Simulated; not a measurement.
**As in place of Si at several sites of Σ7 (111) twist boundary in Si (84 atoms)**

At which site of Σ7 (111) twist boundary in Si (84 atoms) does As in place of Si cost least, and what about the site decides it?

Method: Kohn-Sham DFT, PBE, PAW (set soft_1), plane waves.

### 1. Set-up

The cell holds 84 atoms: 84 Si. Cell: a = 10.160 Å, b = 10.160 Å, c = 18.604 Å, α = 90.0°, β = 90.0°, γ = 120.0°. It derives from Si (diamond-structure). Diamond-structure Si (a = 5.431 Å); two grains turned against each other by 81.79 deg about [111]; 1 x 1 coincidence cells, 1 lattice periods a grain, two boundaries a cell, upper grain shifted by [0.256, 0.544] of the boundary cell and opened by 0.2 Å, one atom of each pair nearer than 1.293 Å removed; annealed from 300 K for 3 ps and minimised with a classical potential (one cell length free). Regions: lower grain, 42 atoms (42 Si); upper grain, 42 atoms (42 Si).

### 2. Single point at the start

A single point comes first, to see the forces before anything moves.

input.yaml reads:

```yaml
crystal:
  lattice:
    - [10.16047, 0.0, 0.0]
    - [-5.08024, 8.79923, 0.0]
    - [0.0, 0.0, 18.60372]
  atoms:
    - { symbol: Si, position: [0.87375, 0.28911, 0.44911] }
    - { symbol: Si, position: [0.87484, 0.28755, 0.07303] }
    - { symbol: Si, position: [0.84229, 0.05771, 0.11633] }
    - { symbol: Si, position: [0.84229, 0.05771, 0.24151] }
    - { symbol: Si, position: [0.77055, 0.59638, 0.45531] }
    - { symbol: Si, position: [0.74049, 0.57166, 0.06996] }
    - { symbol: Si, position: [0.98791, 0.778, 0.10794] }
    - { symbol: Si, position: [0.98702, 0.77241, 0.23579] }
    - { symbol: Si, position: [0.45269, 0.12945, 0.45531] }
    - { symbol: Si, position: [0.45804, 0.15951, 0.06996] }
    - { symbol: Si, position: [0.69372, 0.33986, 0.12003] }
    - { symbol: Si, position: [0.69427, 0.3423, 0.24631] }
    - { symbol: Si, position: [0.93823, 0.53494, 0.27984] }
    - { symbol: Si, position: [0.94052, 0.53244, 0.40583] }
    - { symbol: Si, position: [0.6478, 0.10082, 0.28164] }
    - { symbol: Si, position: [0.64437, 0.09204, 0.40713] }
    - { symbol: Si, position: [0.61089, 0.85778, 0.44911] }
    - { symbol: Si, position: [0.61245, 0.86043, 0.07303] }
    - { symbol: Si, position: [0.30362, 0.44731, 0.45531] }
    - { symbol: Si, position: [0.32835, 0.44196, 0.06996] }
    - { symbol: Si, position: [0.56014, 0.627, 0.12003] }
    - { symbol: Si, position: [0.5577, 0.62511, 0.24631] }
    - { symbol: Si, position: [0.79918, 0.82012, 0.28164] }
    - { symbol: Si, position: [0.80796, 0.82548, 0.40713] }
    - { symbol: Si, position: [0.04222, 0.02625, 0.44911] }
    - { symbol: Si, position: [0.03957, 0.02516, 0.07303] }
    - { symbol: Si, position: [0.273, 0.20628, 0.12003] }
    - { symbol: Si, position: [0.2749, 0.20574, 0.24631] }
    - { symbol: Si, position: [0.50895, 0.39105, 0.29766] }
    - { symbol: Si, position: [0.50895, 0.39105, 0.43383] }
    - { symbol: Si, position: [0.17562, 0.72438, 0.45143] }
    - { symbol: Si, position: [0.17563, 0.72439, 0.05689] }
    - { symbol: Si, position: [0.41695, 0.91209, 0.10795] }
    - { symbol: Si, position: [0.41226, 0.91299, 0.2358] }
    - { symbol: Si, position: [0.122, 0.48305, 0.10794] }
    - { symbol: Si, position: [0.12759, 0.48774, 0.23579] }
    - { symbol: Si, position: [0.36506, 0.67643, 0.27984] }
    - { symbol: Si, position: [0.36756, 0.68122, 0.40583] }
    - { symbol: Si, position: [0.07988, 0.2522, 0.28164] }
    - { symbol: Si, position: [0.07453, 0.25563, 0.40713] }
    - { symbol: Si, position: [0.22357, 0.96177, 0.27984] }
    - { symbol: Si, position: [0.21878, 0.95948, 0.40583] }
    - { symbol: Si, position: [0.50895, 0.39106, 0.96547] }
    - { symbol: Si, position: [0.50895, 0.39105, 0.57093] }
    - { symbol: Si, position: [0.80973, 0.255, 0.94932] }
    - { symbol: Si, position: [0.81082, 0.25765, 0.57324] }
    - { symbol: Si, position: [0.74405, 0.43421, 0.61652] }
    - { symbol: Si, position: [0.74634, 0.439, 0.74251] }
    - { symbol: Si, position: [0.07212, 0.09027, 0.94932] }
    - { symbol: Si, position: [0.07368, 0.08917, 0.57324] }
    - { symbol: Si, position: [0.0402, 0.28995, 0.61522] }
    - { symbol: Si, position: [0.03677, 0.29531, 0.74072] }
    - { symbol: Si, position: [0.99031, 0.49032, 0.77605] }
    - { symbol: Si, position: [0.99085, 0.48843, 0.90232] }
    - { symbol: Si, position: [0.35622, 0.95591, 0.9524] }
    - { symbol: Si, position: [0.38095, 0.98598, 0.56705] }
    - { symbol: Si, position: [0.31701, 0.15594, 0.61652] }
    - { symbol: Si, position: [0.31951, 0.15365, 0.74252] }
    - { symbol: Si, position: [0.27231, 0.34301, 0.78656] }
    - { symbol: Si, position: [0.26762, 0.33743, 0.91441] }
    - { symbol: Si, position: [0.645, 0.82788, 0.94932] }
    - { symbol: Si, position: [0.64235, 0.82632, 0.57324] }
    - { symbol: Si, position: [0.61005, 0.02339, 0.61522] }
    - { symbol: Si, position: [0.60469, 0.01461, 0.74072] }
    - { symbol: Si, position: [0.55698, 0.20244, 0.78656] }
    - { symbol: Si, position: [0.56257, 0.20334, 0.91442] }
    - { symbol: Si, position: [0.94408, 0.67346, 0.9524] }
    - { symbol: Si, position: [0.91402, 0.66812, 0.56705] }
    - { symbol: Si, position: [0.87661, 0.8598, 0.61522] }
    - { symbol: Si, position: [0.88539, 0.86323, 0.74072] }
    - { symbol: Si, position: [0.84228, 0.05771, 0.78084] }
    - { symbol: Si, position: [0.84228, 0.05772, 0.90602] }
    - { symbol: Si, position: [0.17562, 0.72438, 0.58853] }
    - { symbol: Si, position: [0.17562, 0.72438, 0.72469] }
    - { symbol: Si, position: [0.12687, 0.90969, 0.77605] }
    - { symbol: Si, position: [0.12442, 0.90915, 0.90232] }
    - { symbol: Si, position: [0.22653, 0.54377, 0.9524] }
    - { symbol: Si, position: [0.23188, 0.51905, 0.56704] }
    - { symbol: Si, position: [0.46579, 0.58299, 0.61652] }
    - { symbol: Si, position: [0.461, 0.58049, 0.74251] }
    - { symbol: Si, position: [0.40967, 0.77313, 0.77605] }
    - { symbol: Si, position: [0.41157, 0.77557, 0.90232] }
    - { symbol: Si, position: [0.69756, 0.62769, 0.78656] }
    - { symbol: Si, position: [0.69666, 0.63238, 0.91441] }
kpoints:
  mp_grid: { grid: [2, 2, 1] }
hamiltonian:
  xc: pbe
  pseudopotentials: { kind: paw, paw: { folder: soft_1 } }
scf:
  occupations: { method: fermi_dirac, width: 0.05 }
output:
  forces: true
```

Run with:

```
> dft run input.yaml --threads 8 --pin off --max-ram 15872MiB --backend cpu --events-out ev --progress --plain --runs-dir out
```

Numbers of over 12 decimals in the logs are rounded to 6 here.

The log of the run:

```text
Warning: the atoms were moved onto the symmetric positions of the space group found under crystal.symmetry.tolerance 1.0e-5 (fractional; no operation is sought that the atoms, as they stand in a round, miss by more than twice it, and no atom is moved by as much as it), and the run uses the moved positions. [...]
Warning: at least one further symmetry operation maps every atom of the structure, as the run holds it, onto an atom to within 2.52e-5 (fractional), and is not used: no operation is sought that the atoms, as the run holds them, miss by more than 2.00e-5, twice crystal.symmetry.tolerance (1.0e-5). [...]
[...]
Pseudopotentials: kind: paw
Pseudopotential: Si, paw, valence charge 4, recommended cutoff 420 eV (normal), soft_1/Si.paw
[... 5 lines on functional and potentials left out ...]
Crystal: 84 atoms, lattice volume = 1663.253 Å³
Basis set: ecut = 420 eV, 32523 PW (Γ), exchange–correlation on 144×144×250 points (8 copies of the dense FFT grid, shifted against one another)
Bands: 252, of which v1, the nominal top of the filled ones, is band 168 counted from 1 (167 counted from 0)
Symmetry: 2 space group operations
Space group: C2 (ITA 5), of the structure as read, at distance tolerance 1.2e-4 Å
k-points: 3 of 4
[... 3 lines on functional and potentials left out ...]
Initial density: superposition of atomic densities (chi_scale 0.1, normalization cell)
Initial wavefunctions: pseudopotential atomic-orbital guess
[...]
SCF iter   1: F=—  HF=-53404.383362 eV  |F-HF|=—  |Δ(HF+E_count)|=         —  Δρ=4.44e-2  dr2=3.08e1  ethr=3.10e-3  ⟨swp⟩=7.0  Hψ=4009  notcnv=0  defer=72
preconditioner: auto → Kerker (q_TF=auto, 2.090 Å⁻¹)  [metal: Δε(μ)=0.103 eV  Ē_g=7.839 eV  σ=0.050 eV  W_gap=0.47  n_scr=246 (ndim 8)  ℏωp=16.7 eV  f_vac=0.000  D(μ)=14.92/eV (n_scr^D=54)]
SCF iter   2: F=—  HF=-53400.016992 eV  |F-HF|=—  |Δ(HF+E_count)|=    4.37e0  Δρ=2.69e-2  dr2=1.20e1  ethr=3.10e-3  ⟨swp⟩=1.0  Hψ=870  notcnv=0  defer=124
preconditioner: auto → Resta (q_TF=auto, 2.090 Å⁻¹)  ε∞=5.6  [insulator: Δε(μ)=0.120 eV  Ē_g=7.791 eV  σ=0.050 eV  W_gap=0.53  n_scr=246 (ndim 8)  ℏωp=16.7 eV  f_vac=0.000  D(μ)=14.50/eV (n_scr^D=54)  ε∞_Penn≈5.6]
SCF iter   3: F=—  HF=-53397.325903 eV  |F-HF|=—  |Δ(HF+E_count)|=    2.69e0  Δρ=2.82e-3  dr2=1.84e-1  ethr=3.10e-3  ⟨swp⟩=3.0  Hψ=1119  notcnv=0  defer=124
SCF iter   4: F=—  HF=-53397.433404 eV  |F-HF|=—  |Δ(HF+E_count)|=   1.08e-1  Δρ=6.43e-4  dr2=1.90e-2  ethr=5.47e-5  ⟨swp⟩=2.3  Hψ=968  notcnv=0  defer=20
automatic band count: iteration 4 solves 194 bands in place of 252: the levels show a gap, and the empty bands left out lie too high to hold charge; the band table lists the bands solved (type scf.n_extra_bands for more)
SCF iter   5: F=—  HF=-53397.443702 eV  |F-HF|=—  |Δ(HF+E_count)|=   1.03e-2  Δρ=1.95e-4  dr2=4.89e-3  ethr=5.67e-6  ⟨swp⟩=2.7  Hψ=1110  notcnv=0  defer=20
SCF iter   6: F=—  HF=-53397.444187 eV  |F-HF|=—  |Δ(HF+E_count)|=   4.85e-4  Δρ=6.49e-5  dr2=2.29e-4  ethr=1.46e-6  ⟨swp⟩=2.3  Hψ=695  notcnv=0  defer=20
SCF iter   7: F=—  HF=-53397.444267 eV  |F-HF|=—  |Δ(HF+E_count)|=   8.03e-5  Δρ=1.46e-5  dr2=6.67e-6  ethr=6.83e-8  ⟨swp⟩=2.7  Hψ=996  notcnv=0  defer=20
SCF iter   8: F=—  HF=-53397.443271 eV  |F-HF|=—  |Δ(HF+E_count)|=   9.97e-4  Δρ=3.33e-6  dr2=2.60e-7  ethr=1.99e-9  ⟨swp⟩=2.0  Hψ=1089  notcnv=0  defer=20
SCF iter   9: F=-53397.443271 eV  HF=-53397.443271 eV  |F-HF|=2.20e-9  |Δ(HF+E_count)|=   3.06e-7  Δρ=7.72e-7  dr2=2.19e-8  ethr=2.98e-11  ⟨swp⟩=5.0  Hψ=2170  notcnv=0
SCF 1 converged in 9 iterations: F = -53397.443271 eV  dr2 = 2.19e-8
[...]
SCF converged after 9 iterations
Free energy (F): -53397.443271 eV
Harris-Foulkes:  -53397.443271 eV  (|F-HF|=2.20e-9)
Internal energy: -53397.322738 eV  (E = F + TS)
E sigma→0 (E₀):  -53397.383005 eV
Entropy (-TS):   -0.120533 eV (-1.435 meV/atom)
Fermi energy:    6.402674 eV
--- Per-component energies (eV) ---
[...]
Σ components = -53397.443271   (vs F -53397.443271, Δ=0.00e0)
--- Forces (eV/Å), atoms counted from 1 ---
  atom   1  Si    -0.01270062     0.06981130    -0.03078930
  atom   2  Si     0.14312037     0.12201222     0.03449225
  atom   3  Si    -0.00064578     0.00031657     0.03377133
  atom   4  Si     0.00005366     0.00034355     0.04136326
[...]
atom  84  Si     0.27547380    -0.34050963    -0.00746560
  max |Σ_I F_I| component: 1.25e-6 eV/Å
```

Run time: 9.1 s. Hardware: 8 threads of Intel Xeon at 2.60GHz (Ice Lake), shared host; peak memory 5.8 GiB.

The program notes that the atoms just miss a symmetry operation and positions were snapped to a detected symmetry.

The r.m.s. force at the start is 0.17 eV/Å.

### 3. Relaxation

With the cell held, the atoms are moved downhill towards a nearby minimum.

input.yaml reads:

```yaml
crystal:
  lattice:
    - [10.16047, 0.0, 0.0]
    - [-5.08024, 8.79923, 0.0]
    - [0.0, 0.0, 18.60372]
  atoms:
    [... the 84 atom lines of step 2 ...]
kpoints:
  mp_grid: { grid: [2, 2, 1] }
hamiltonian:
  xc: pbe
  pseudopotentials: { kind: paw, paw: { folder: soft_1 } }
scf:
  occupations: { method: fermi_dirac, width: 0.05 }
output:
  forces: true
relax:
  f_tol: 0.05
  max_steps: 120
```

The log of the run:

```text
[...]
Crystal: 84 atoms, lattice volume = 1663.253 Å³
Basis set: ecut = 420 eV, 32523 PW (Γ), exchange–correlation on 144×144×250 points (8 copies of the dense FFT grid, shifted against one another)
Bands: 252, of which v1, the nominal top of the filled ones, is band 168 counted from 1 (167 counted from 0)
Symmetry: 2 space group operations
[...]
k-points: 3 of 4
[...]
SCF iter   1: F=—  HF=-53404.383364 eV  |F-HF|=—  |Δ(HF+E_count)|=         —  Δρ=4.44e-2  dr2=3.08e1  ethr=3.10e-3  ⟨swp⟩=7.0  Hψ=4009  notcnv=0  defer=72
[...]
SCF iter   6: F=—  HF=-53397.443183 eV  |F-HF|=—  |Δ(HF+E_count)|=   5.37e-4  Δρ=6.83e-5  dr2=2.26e-4  ethr=1.66e-6  ⟨swp⟩=2.0  Hψ=581  notcnv=0  defer=194
SCF iter   7: F=-53397.443268 eV  HF=-53397.443266 eV  |F-HF|=2.75e-6  |Δ(HF+E_count)|=   8.23e-5  Δρ=1.77e-5  dr2=6.34e-6  ethr=1.86e-8  ⟨swp⟩=2.7  Hψ=2241  notcnv=0
SCF 1 converged in 7 iterations: F = -53397.443268 eV  dr2 = 6.34e-6
[...]
relax step   1: F+E_penalty+E_count = -53397.44326842 eV  Δ(F+E_penalty+E_count) = +0.000e0 eV  max|allowed force component| = 7.251e-1 eV/Å  Δτ_max = 0.0000 Å  (7 SCF iters, dr2 threshold 6.25e-5 eV, accepted)
[...]
relax step   2: F+E_penalty+E_count = -53397.97430204 eV  Δ(F+E_penalty+E_count) = -5.310e-1 eV  max|allowed force component| = 5.116e-1 eV/Å  Δτ_max = 0.1229 Å  (6 SCF iters, dr2 threshold 3.29e-5 eV, accepted)
[...]
relax step   3: F+E_penalty+E_count = -53398.21014937 eV  Δ(F+E_penalty+E_count) = -2.358e-1 eV  max|allowed force component| = 2.189e-1 eV/Å  Δτ_max = 0.1376 Å  (6 SCF iters, dr2 threshold 1.64e-5 eV, accepted)
relax step   4: F+E_penalty+E_count = -53398.31515242 eV  Δ(F+E_penalty+E_count) = -1.050e-1 eV  max|allowed force component| = 1.038e-1 eV/Å  Δτ_max = 0.0850 Å  (6 SCF iters, dr2 threshold 8.78e-6 eV, accepted)
relax step   5: F+E_penalty+E_count = -53398.29223075 eV  Δ(F+E_penalty+E_count) = +2.292e-2 eV  max|allowed force component| = 2.763e-1 eV/Å  Δτ_max = 0.2000 Å  (7 SCF iters, rejected (line search))
relax step   6: F+E_penalty+E_count = -53398.34679533 eV  Δ(F+E_penalty+E_count) = -3.164e-2 eV  max|allowed force component| = 6.077e-2 eV/Å  Δτ_max = 0.0820 Å  (7 SCF iters, accepted)
[...]
relax step   7: F+E_penalty+E_count = -53398.35110230 eV  Δ(F+E_penalty+E_count) = -4.307e-3 eV  max|allowed force component| = 1.559e-2 eV/Å  Δτ_max = 0.0187 Å  (6 SCF iters, accepted)
SCF converged after 6 iterations
Free energy (F): -53398.351102 eV
[...]
Internal energy: -53398.277367 eV  (E = F + TS)
E sigma→0 (E₀):  -53398.314235 eV
Entropy (-TS):   -0.073735 eV (-0.878 meV/atom)
Fermi energy:    6.324617 eV
[...]
Σ components = -53398.351102   (vs F -53398.351102, Δ=0.00e0)
--- Forces (eV/Å), atoms counted from 1 ---
  atom   1  Si     0.01412995     0.00574507     0.00546357
  atom   2  Si     0.00439845    -0.00128882    -0.00423048
  atom   3  Si     0.00000677     0.00000231     0.00049955
  atom   4  Si    -0.00000535    -0.00001733     0.00672746
[...]
atom  84  Si    -0.00297450    -0.00344861     0.00193637
  max |Σ_I F_I| component: 5.09e-7 eV/Å
--- Relaxed structure (7 steps of the walk, 6 accepted, 0 SCFs on fresh bases) ---
  F+E_penalty+E_count = -53398.35110230 eV   max|allowed force component| = 1.559e-2 eV/Å
  atoms:
    - { symbol: Si, position: [0.875044, 0.290517, 0.448468] }
    - { symbol: Si, position: [0.877525, 0.288575, 0.073238] }
    - { symbol: Si, position: [0.842299, 0.057703, 0.115864] }
    - { symbol: Si, position: [0.842293, 0.057706, 0.240822] }
[...]
- { symbol: Si, position: [0.690531, 0.628247, 0.909757] }
```

Elapsed: 48 s, on 8 threads; peak memory 5.9 GiB; 5.9 min of CPU time.

The relaxation converged after 7 steps, 0.908 eV below its start, with a largest force component of 0.016 eV/Å.

### 4. Single point at the relaxed geometry

One more single point at the end of the walk gives the fuller output and checks the residual forces.

input.yaml reads:

```yaml
crystal:
  lattice:
    - [10.16047, 0.0, 0.0]
    - [-5.08024, 8.79923, 0.0]
    - [0.0, 0.0, 18.60372]
  atoms:
    - { symbol: Si, position: [0.87504, 0.29052, 0.44847] }
    - { symbol: Si, position: [0.87752, 0.28857, 0.07324] }
    - { symbol: Si, position: [0.8423, 0.0577, 0.11586] }
    - { symbol: Si, position: [0.84229, 0.05771, 0.24082] }
    - { symbol: Si, position: [0.77175, 0.59687, 0.45508] }
    - { symbol: Si, position: [0.76217, 0.58121, 0.06776] }
    [... 72 atom lines left out ...]
    - { symbol: Si, position: [0.46347, 0.58631, 0.62166] }
    - { symbol: Si, position: [0.45764, 0.58324, 0.74702] }
    - { symbol: Si, position: [0.40487, 0.77553, 0.78103] }
    - { symbol: Si, position: [0.40911, 0.78063, 0.91044] }
    - { symbol: Si, position: [0.69548, 0.63003, 0.78438] }
    - { symbol: Si, position: [0.69053, 0.62825, 0.90976] }
kpoints:
  mp_grid: { grid: [2, 2, 1] }
hamiltonian:
  xc: pbe
  pseudopotentials: { kind: paw, paw: { folder: soft_1 } }
scf:
  occupations: { method: fermi_dirac, width: 0.05 }
output:
  forces: true
  stress: true
  populations: intrinsic
  dos:
    method: { smearing: { sigma: 0.1 } }
    de: 0.1
    projected:
      site_lists:
        Si: [Si]
        lower_grain: [0, 1, 2, 3, 4, 5, 6, 7, 8, 9, 10, 11, 12, 13, 14, 15, 16, 17, 18, 19, 20, 21, 22, 23, 24, 25, 26, 27, 28, 29, 30, 31, 32, 33, 34, 35, 36, 37, 38, 39, 40, 41]
        upper_grain: [42, 43, 44, 45, 46, 47, 48, 49, 50, 51, 52, 53, 54, 55, 56, 57, 58, 59, 60, 61, 62, 63, 64, 65, 66, 67, 68, 69, 70, 71, 72, 73, 74, 75, 76, 77, 78, 79, 80, 81, 82, 83]
  eigenvalues: true
  write_density: true
  write_potential: true
  volumetric_format: npy
```

The log of the run:

```text
[...]
Crystal: 84 atoms, lattice volume = 1663.253 Å³
Basis set: ecut = 420 eV, 32523 PW (Γ), exchange–correlation on 144×144×250 points (8 copies of the dense FFT grid, shifted against one another)
Bands: 252, of which v1, the nominal top of the filled ones, is band 168 counted from 1 (167 counted from 0)
Symmetry: 2 space group operations
[...]
k-points: 3 of 4
[...]
SCF iter   1: F=—  HF=-53405.541148 eV  |F-HF|=—  |Δ(HF+E_count)|=         —  Δρ=4.48e-2  dr2=3.16e1  ethr=3.10e-3  ⟨swp⟩=6.7  Hψ=3912  notcnv=0  defer=109
[...]
SCF iter   9: F=-53398.351100 eV  HF=-53398.351100 eV  |F-HF|=1.27e-8  |Δ(HF+E_count)|=   3.02e-7  Δρ=9.02e-7  dr2=2.15e-8  ethr=2.98e-11  ⟨swp⟩=21.3  Hψ=7507  notcnv=0
SCF 1 converged in 9 iterations: F = -53398.351100 eV  dr2 = 2.15e-8
[...]
SCF converged after 9 iterations
Free energy (F): -53398.351100 eV
[...]
Internal energy: -53398.277370 eV  (E = F + TS)
E sigma→0 (E₀):  -53398.314235 eV
Entropy (-TS):   -0.073730 eV (-0.878 meV/atom)
Fermi energy:    6.324623 eV
[...]
--- Forces (eV/Å), atoms counted from 1 ---
  atom   1  Si     0.01490555     0.00593463     0.00565237
  atom   2  Si     0.00520105    -0.00150316    -0.00385319
  atom   3  Si    -0.00035387     0.00058625     0.00085877
  atom   4  Si     0.00070485    -0.00091180     0.00658267
  atom   5  Si     0.00441269     0.01533795     0.00572241
  atom   6  Si    -0.00520629     0.00383756    -0.00610208
  atom   7  Si     0.00485698     0.00087625    -0.00213534
  atom   8  Si    -0.00864069    -0.00111259    -0.00076402
  atom   9  Si     0.01034589    -0.01161287     0.00533719
  atom  10  Si     0.00558644     0.00269044    -0.00601543
  atom  11  Si     0.00605105     0.00019060    -0.00157215
  atom  12  Si     0.00757397    -0.00350505    -0.00415170
  atom  13  Si     0.00611595     0.00586260     0.00071163
  atom  14  Si    -0.00086814    -0.00337207     0.00056288
[...]
atom  83  Si     0.00557430     0.00620543     0.00034378
  atom  84  Si    -0.00307556    -0.00348874     0.00196471
  max |Σ_I F_I| component: 1.41e-7 eV/Å
--- Stress (GPa, compression-positive) ---
        0.449170       0.000500       0.001364
        0.000500       0.449748      -0.000787
        0.001364      -0.000787       3.125820
  P = ⅓ Tr σ = 1.3416 GPa (13.416 kbar)
--- Band table (eV) ---
[...]
--- intrinsic populations: 84 sites ---
  site symbol       q [e]
     0     Si      4.0079
     1     Si      4.0077
     2     Si      3.9948
[...]
83     Si      3.9790
  spilling = 0.000000 (of n_electrons = 336.000000)
```

It took 18 s on 8 threads; peak memory 5.9 GiB.

Numbers from this run:

| Quantity | Value |
| --- | --- |
| free energy | -53398.3511 eV |
| free energy per atom | -635.6947 eV/atom |
| SCF cycles | 9 |
| pressure | 1.342 GPa |
| r.m.s. force component | 0.00571 eV/Å |
| longest force | 0.0171 eV/Å |
| Fermi energy | 6.325 eV |
| levels partly filled by over 2 per cent | 7 |

(Part 1 of 2 ends here.)

[Logs are printed without paths, hosts, clocks, repeated set-up lines and the standing remarks that a program may print on its own settings, such as how far it seeks lower states.]

[Hosts, paths, dates, database ids (printed as entryN), source tags and the programs' standing remarks are cut or masked in the printed files.]
